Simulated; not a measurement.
# Ru(0001) with 2 layers of random Ru-Al, 2x2: scattering by chemical disorder

Wanted: resistance against the alloy's length, first Ru(0001) with 2 layers of random Ru-Al, 2x2.

Program: an electronic-structure code. Level of theory: plane-wave DFT, PBE, PAW files; ballistic transport by layer matching (Landauer), zero bias; PAW set soft_1. Results are calculated unless marked as measured.

Most raw output is cut from this account.

### Step 1. Set-up

The cell holds 48 atoms: 42 Ru and 6 Al. Its edges and angles: a = 5.412 Å, b = 5.412 Å, c = 25.691 Å, α = 90.0°, β = 90.0°, γ = 120.0°. It derives from Ru. Regions: lead, 40 atoms (40 Ru); scattering region, 8 atoms (6 Al and 2 Ru). The structure is stacked along c, and the current runs across the ab planes.

### Step 2. With 2 alloy layers

In 2 layers a share of 0.75 of the sites is given to Al at random. The layers about the cell's end stay perfect and serve as the lead. Energies from -0.05 to 0.05 eV in steps of 0.05 eV are too few for the program's thermal sum, so it prints no conductance; for a metal the transmission near the Fermi level serves, at a fraction of the cost.

Contents of input.yaml:

```yaml
crystal:
  lattice:
    - [5.4116, 0.0, 0.0]
    - [-2.7058, 4.6865830751, 0.0]
    - [0.0, 0.0, 25.6914]
  atoms:
    - { symbol: Ru, position: [0.1666666667, 0.3333333333, 0.0416666667] }
    - { symbol: Ru, position: [0.1666666667, 0.8333333333, 0.0416666667] }
    - { symbol: Ru, position: [0.6666666667, 0.3333333333, 0.0416666667] }
    - { symbol: Ru, position: [0.6666666667, 0.8333333333, 0.0416666667] }
    - { symbol: Ru, position: [0.3333333333, 0.1666666667, 0.125] }
    - { symbol: Ru, position: [0.3333333333, 0.6666666667, 0.125] }
    - { symbol: Ru, position: [0.8333333333, 0.1666666667, 0.125] }
    - { symbol: Ru, position: [0.8333333333, 0.6666666667, 0.125] }
[... 36 atom lines left out ...]
    - { symbol: Ru, position: [0.3333333333, 0.1666666667, 0.9583333333] }
    - { symbol: Ru, position: [0.3333333333, 0.6666666667, 0.9583333333] }
    - { symbol: Ru, position: [0.8333333333, 0.1666666667, 0.9583333333] }
    - { symbol: Ru, position: [0.8333333333, 0.6666666667, 0.9583333333] }
kpoints:
  mp_grid: { grid: [5, 5, 1] }
hamiltonian:
  xc: pbe
  pseudopotentials: { kind: paw, paw: { folder: soft_1 } }
scf:
  occupations: { method: fermi_dirac, width: 0.1 }
output:
  transmission:
    leads: [[0, 8]]
    kmesh: [10, 10]
    e_range: [-0.05, 0.05]
    de: 0.05
  write_potential: true
  write_density: true
  volumetric_format: npy
```

Command:

```
$ dft run input.yaml --threads 4 --pin off --max-ram 15360MiB --backend cpu --events-out ev --progress --plain --runs-dir out
```

The job ended after 4.6 min (4 threads of Arm Neoverse V1, shared host; peak memory 5.3 GiB; 16 min of CPU time).

This step gave:

```
free energy                                    : -250134.5749 eV
energy at zero smearing                        : -250133.8193 eV
Fermi energy                                   : 21.63 eV
cell area                                      : 25.36 Å²
transmission per spin nearest the Fermi level  : 1.536
open channels per spin nearest the Fermi level : 5.28
step of the lead's potential                   : 13.2 meV
```

Per spin. The transmission, zone mean by energy, zero at the Fermi level:

```
energy (eV)  transmission, zone mean
    -0.0500                     1.51
     0.0000                     1.54
     0.0500                     1.54
```

Per spin. Table of open channels, zone mean, lead by energy, zero at the Fermi level:

```
energy (eV)  open channels, zone mean, lead
    -0.0500                            5.16
     0.0000                            5.28
     0.0500                            5.94
```

Transmission over k1 and k2. At 0.0000 eV from the Fermi level.

Values, 10 rows by 10 columns:
```
1.17 0.99 1.11 1.46 1.54 1.92 1.53 1.15 0.76 1.34
1.12 0.96 0.76 0.95 1.41 1.19 1.54 1.40 0.76 0.84
1.12 0.96 1.68 2.36 2.80 2.57 1.41 1.46 1.82 1.34
1.17 0.96 1.68 2.75 3.05 2.88 2.80 0.95 1.11 1.40
1.13 0.99 0.76 2.36 3.05 2.51 3.05 2.36 0.76 0.99
1.17 1.40 1.11 0.95 2.80 2.88 3.05 2.75 1.68 0.96
1.12 1.34 1.82 1.46 1.41 2.57 2.80 2.36 1.68 0.96
1.12 0.84 0.76 1.40 1.54 1.19 1.41 0.95 0.76 0.96
1.17 1.34 0.76 1.15 1.53 1.92 1.54 1.46 1.11 0.99
1.13 1.40 1.82 1.40 1.53 1.90 1.53 1.40 1.82 1.40
```
Columns: k1 (b1) from -0.5 to 0.4; rows upwards: k2 (b2) from -0.5 to 0.4.

Open channels over k1 and k2. At 0.0000 eV from the Fermi level.

Values, 10 rows by 10 columns:
```
 4.0  6.0  5.0  5.0  5.0  6.0  4.0  3.0  2.0  3.0
 3.0  5.0  5.0  5.0  5.0  5.0  5.0  3.0  2.0  2.0
 3.0  5.0  5.0  7.0  9.0  7.0  5.0  5.0  3.0  3.0
 4.0  5.0  5.0  9.0 12.0 12.0  9.0  5.0  5.0  4.0
 6.0  6.0  5.0  7.0 12.0 12.0 12.0  7.0  5.0  6.0
 4.0  4.0  5.0  5.0  9.0 12.0 12.0  9.0  5.0  5.0
 3.0  3.0  3.0  5.0  5.0  7.0  9.0  7.0  5.0  5.0
 3.0  2.0  2.0  3.0  5.0  5.0  5.0  5.0  5.0  5.0
 4.0  3.0  2.0  3.0  4.0  6.0  5.0  5.0  5.0  6.0
 6.0  4.0  3.0  3.0  4.0  6.0  4.0  3.0  3.0  4.0
```
Columns: k1 (b1) from -0.5 to 0.4; rows upwards: k2 (b2) from -0.5 to 0.4.

Over the solved energies the transmission per spin lies between 1.51 and 1.54, out of 5.46 channels of the lead on average (up to 5.94).

### Step 3. With 6 alloy layers

In 6 layers a share of 0.75 of the sites is given to Al at random. A fresh draw is used; the growth of the resistance with length is what counts.

System of this step: Ru(0001) with 6 layers of random Ru-Al, 2x2. The cell holds 64 atoms: 46 Ru and 18 Al. Its edges and angles: a = 5.412 Å, b = 5.412 Å, c = 34.255 Å, α = 90.0°, β = 90.0°, γ = 120.0°. It derives from Ru. Regions: lead, 40 atoms (40 Ru); scattering region, 24 atoms (6 Ru and 18 Al). The structure is stacked along c, and the current runs across the ab planes.

Contents of input.yaml:

```yaml
crystal:
  lattice:
    - [5.4116, 0.0, 0.0]
    - [-2.7058, 4.6865830751, 0.0]
    - [0.0, 0.0, 34.2552]
  atoms:
    - { symbol: Ru, position: [0.1666666667, 0.3333333333, 0.03125] }
    - { symbol: Ru, position: [0.1666666667, 0.8333333333, 0.03125] }
    - { symbol: Ru, position: [0.6666666667, 0.3333333333, 0.03125] }
    - { symbol: Ru, position: [0.6666666667, 0.8333333333, 0.03125] }
    - { symbol: Ru, position: [0.3333333333, 0.1666666667, 0.09375] }
    - { symbol: Ru, position: [0.3333333333, 0.6666666667, 0.09375] }
    - { symbol: Ru, position: [0.8333333333, 0.1666666667, 0.09375] }
    - { symbol: Ru, position: [0.8333333333, 0.6666666667, 0.09375] }
[... 52 atom lines left out ...]
    - { symbol: Ru, position: [0.3333333333, 0.1666666667, 0.96875] }
    - { symbol: Ru, position: [0.3333333333, 0.6666666667, 0.96875] }
    - { symbol: Ru, position: [0.8333333333, 0.1666666667, 0.96875] }
    - { symbol: Ru, position: [0.8333333333, 0.6666666667, 0.96875] }
kpoints:
  mp_grid: { grid: [5, 5, 1] }
hamiltonian:
  xc: pbe
  pseudopotentials: { kind: paw, paw: { folder: soft_1 } }
scf:
  occupations: { method: fermi_dirac, width: 0.1 }
output:
  transmission:
    leads: [[0, 8]]
    kmesh: [10, 10]
    e_range: [-0.05, 0.05]
    de: 0.05
  write_potential: true
  write_density: true
  volumetric_format: npy
```

It took 16 min on 4 threads; peak memory 8.4 GiB; 58 min of CPU time.

Numbers from this step:

| Item | Value |
| --- | --- |
| free energy | -280103.6406 eV |
| energy at zero smearing | -280102.7937 eV |
| Fermi energy | 19.58 eV |
| transmission per spin nearest the Fermi level | 0.6808 |
| step of the lead's potential | 19.3 meV |

Per spin. Table of transmission, zone mean by energy, zero at the Fermi level:

```
energy (eV)  transmission, zone mean
    -0.0500                    0.695
     0.0000                    0.681
     0.0500                    0.640
```

Over the solved energies the transmission per spin lies between 0.640 and 0.695, out of 5.43 channels of the lead on average (up to 5.88).

### Step 4. With 10 alloy layers

In 10 layers a share of 0.75 of the sites is given to Al at random. A fresh draw is used; the growth of the resistance with length is what counts.

System of this step: Ru(0001) with 10 layers of random Ru-Al, 2x2. The cell holds 80 atoms: 50 Ru and 30 Al. Cell: a = 5.412 Å, b = 5.412 Å, c = 42.819 Å, α = 90.0°, β = 90.0°, γ = 120.0°. It derives from Ru. Regions: lead, 40 atoms (40 Ru); scattering region, 40 atoms (30 Al and 10 Ru). The structure is stacked along c, and the current runs across the ab planes.

Contents of input.yaml:

```yaml
crystal:
  lattice:
    - [5.4116, 0.0, 0.0]
    - [-2.7058, 4.6865830751, 0.0]
    - [0.0, 0.0, 42.819]
  atoms:
    - { symbol: Ru, position: [0.1666666667, 0.3333333333, 0.025] }
    - { symbol: Ru, position: [0.1666666667, 0.8333333333, 0.025] }
    - { symbol: Ru, position: [0.6666666667, 0.3333333333, 0.025] }
    - { symbol: Ru, position: [0.6666666667, 0.8333333333, 0.025] }
    - { symbol: Ru, position: [0.3333333333, 0.1666666667, 0.075] }
    - { symbol: Ru, position: [0.3333333333, 0.6666666667, 0.075] }
    - { symbol: Ru, position: [0.8333333333, 0.1666666667, 0.075] }
    - { symbol: Ru, position: [0.8333333333, 0.6666666667, 0.075] }
[... 68 atom lines left out ...]
    - { symbol: Ru, position: [0.3333333333, 0.1666666667, 0.975] }
    - { symbol: Ru, position: [0.3333333333, 0.6666666667, 0.975] }
    - { symbol: Ru, position: [0.8333333333, 0.1666666667, 0.975] }
    - { symbol: Ru, position: [0.8333333333, 0.6666666667, 0.975] }
kpoints:
  mp_grid: { grid: [5, 5, 1] }
hamiltonian:
  xc: pbe
  pseudopotentials: { kind: paw, paw: { folder: soft_1 } }
scf:
  occupations: { method: fermi_dirac, width: 0.1 }
output:
  transmission:
    leads: [[0, 8]]
    kmesh: [10, 10]
    e_range: [-0.05, 0.05]
    de: 0.05
  write_potential: true
  write_density: true
  volumetric_format: npy
```

Wall time 21 min (4 threads); peak memory 11 GiB.

Numbers from this step:

```yaml
free_energy: -310070.0048 eV
energy_at_zero_smearing: -310069.0184 eV
fermi_energy: 18.35 eV
transmission_per_spin_nearest_the_fermi_level: 0.6226
step_of_the_lead_s_potential: 37.2 meV
```

Per spin. The transmission, zone mean by energy, zero at the Fermi level:

```
energy (eV)  transmission, zone mean
    -0.0500                    0.559
     0.0000                    0.623
     0.0500                    0.643
```

Over the solved energies the transmission per spin lies between 0.559 and 0.643, out of 5.46 channels of the lead on average (up to 5.94). The log calls the step of a lead's potential too much.

### Step 5. The fit

This step: plane-wave DFT, PBE, PAW files; ballistic transport by layer matching (Landauer), zero bias; residual resistivity from the slope of the area resistance, atoms on the host's lattice; PAW set soft_1.

Numbers from this step:

* resistivity: 189.3 µΩ cm
* intercept: 1.099 fΩ m²
* scatter about the fit: 0.5222 fΩ m²

Resistance, by row:

```
run  length (Å)       T  channels N  RA (fΩ m²)
 n2       4.282    1.53        5.46        1.54
 n6       12.85  0.6718       5.427       4.269
n10       21.41  0.6082        5.46       4.782
```

Table of area resistance by length of the alloy:

```
length of the alloy (Å)  area resistance (fΩ m²)
                   4.28                     1.54
                  12.85                     4.27
                  21.41                     4.78
```

The area resistance goes from 1.5 to 4.8 fΩ m² between 4.3 and 21.4 Å, a slope of 189 µΩ cm.

By hand from the end points: (4.782 − 1.540) fΩ m² / (21.41 − 4.28) Å = 189 µΩ cm, since 1 fΩ m² per Å is 1000 µΩ cm.

### Step 6. Results

```yaml
resistivity_from_the_slope: 189 µΩ cm
area_resistance_over_4p28_a: 1.54 fΩ m²
area_resistance_over_12p8_a: 4.27 fΩ m²
area_resistance_over_21p4_a: 4.78 fΩ m²
```

In words: The slope gives 189 µΩ cm. The points scatter by 0.52 fΩ m² about the line, with one random draw a length in a 2x2 cell, so the slope is a rough value. Read with a model of isotropic scattering on a spherical Fermi surface and the lead's 1.7×10¹⁵ S/m², this slope means a mean free path near 2.4 Å (a rough figure, since the alloy's own channel count differs); over these lengths the model's slope is within 3 % of its bulk resistivity, though a free path of a few ångströms strains the picture. The atoms sit on the host's lattice, so scattering by size misfit is left out. With 75 % of Al, whose own structure is another, this is a hypothetical phase. A lead's potential steps by up to 37 meV from period to period, which the log calls too much, so longer leads could move the result.

[Logs are printed without paths, hosts, clocks, repeated set-up lines and the standing remarks that a program may print on its own settings, such as how far it seeks lower states.]

[Hosts, paths, dates, database ids (printed as entryN), source tags and the programs' standing remarks are cut or masked in the printed files.]
